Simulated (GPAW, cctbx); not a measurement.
# What do these deviations say about the bonding?

Cu2Ni, R32 (no. 155), a = 4.3897 Å, b = 4.3897 Å, c = 12.5664 Å, α = 90.00°, β = 90.00°, γ = 120.00°.

```
atom  mult.       x       y       z
 Cu1      9  0.3317  0.3317       0
 Cu2      3     1/3     2/3     1/6
 Ni1      6     2/3     1/3  0.1664
```

The cell comes from substitution in a known structure type and wasn't matched to any measured phase.

Absolute values of the static structure factors of the conventional cell from DFT (PBE, GPAW) against free spherical atoms, in electrons:

| hkl | d (Å) | free atoms | crystal |
| --- | --- | --- | --- |
| 003 | 4.189 | 7.56 | 6.03 |
| 101 | 3.639 | 2.66 | 1.80 |
| 1 0 -2 | 3.253 | 4.98 | 4.09 |
| 104 | 2.422 | 5.83 | 5.05 |
| 110 | 2.195 | 197.39 | 196.56 |
| 1 0 -5 | 2.096 | 1.90 | 1.23 |
| 006 | 2.094 | 387.38 | 385.47 |
| 113 | 1.944 | 325.10 | 323.46 |
| 2 0 -1 | 1.879 | 6.07 | 5.48 |
| 202 | 1.819 | 1.12 | 0.57 |

**Question.** Which way does charge move, and which reflections show it best?

Project each element's phase sum on the total phase. |F| rises if density moves to atoms that scatter in phase and falls if it moves to atoms that scatter against it; the rule is for low angles, since changes of shape take over beyond. Where all elements are in phase the terms compete, and the compactness of the donor's and the acceptor's density matters too.

| hkl | Cu in phase | Ni in phase | change (e) | (%) |
| --- | --- | --- | --- | --- |
| 003 | +6.0 | -6.0 | -1.53 | -20.2 |
| 101 | +2.9 | -3.0 | -0.86 | -32.2 |
| 1 0 -2 | +3.1 | -3.0 | -0.89 | -17.9 |
| 104 | +3.1 | -3.0 | -0.78 | -13.3 |
| 110 | +6.2 | +2.8 | -0.83 | -0.4 |
| 1 0 -5 | +2.9 | -3.0 | -0.67 | -35.4 |
| 006 | +12.0 | +6.0 | -1.91 | -0.5 |
| 113 | +10.4 | +5.2 | -1.64 | -0.5 |

Low-angle reflections that set elements apart and change by more than 0.05 e: 003, 101, 1 0 -2, 104 and 1 0 -5. The signs fit a gain of density on Ni and a loss on Cu. The best witness is 1 0 -5, -35.4 %, where Ni enters with -3.0. The real-space density agrees: Voronoi charges Cu +0.11, Ni -0.22 e. The shortest bond, Cu–Cu, has Δρ = +0.03 e/Å³ at its midpoint.

Measured cost of the runs behind these results (Cu2Ni), on shared hosts:

| program | run | level | atoms | k-mesh | cutoff | hardware | wall time |
| --- | --- | --- | --- | --- | --- | --- | --- |
| GPAW | relaxation | PBE, spin-polarised | 6 | 6×6×6 | 570 eV | 4 MPI ranks of Arm Neoverse V2 | 9.1 min |
| GPAW | SCF and density | PBE, spin-polarised | 6 | 6×6×6 | 450 eV | 4 MPI ranks of Arm Neoverse V2 | 56 s |
| cctbx | structure factors | – | – | – | – | 1 thread of Arm Neoverse V2 | 0.26 s |

Each time is that of one step. Some steps read the files of earlier runs, which need not all be listed here.

[Outputs are excerpts: Python notices, other lines and further rows are left out; steps that failed or that the build refused (PBEsol, TPSS) are not shown.]

[Logs are printed without paths, hosts, clocks, repeated set-up lines and the standing remarks that a program may print on its own settings, such as how far it seeks lower states.]
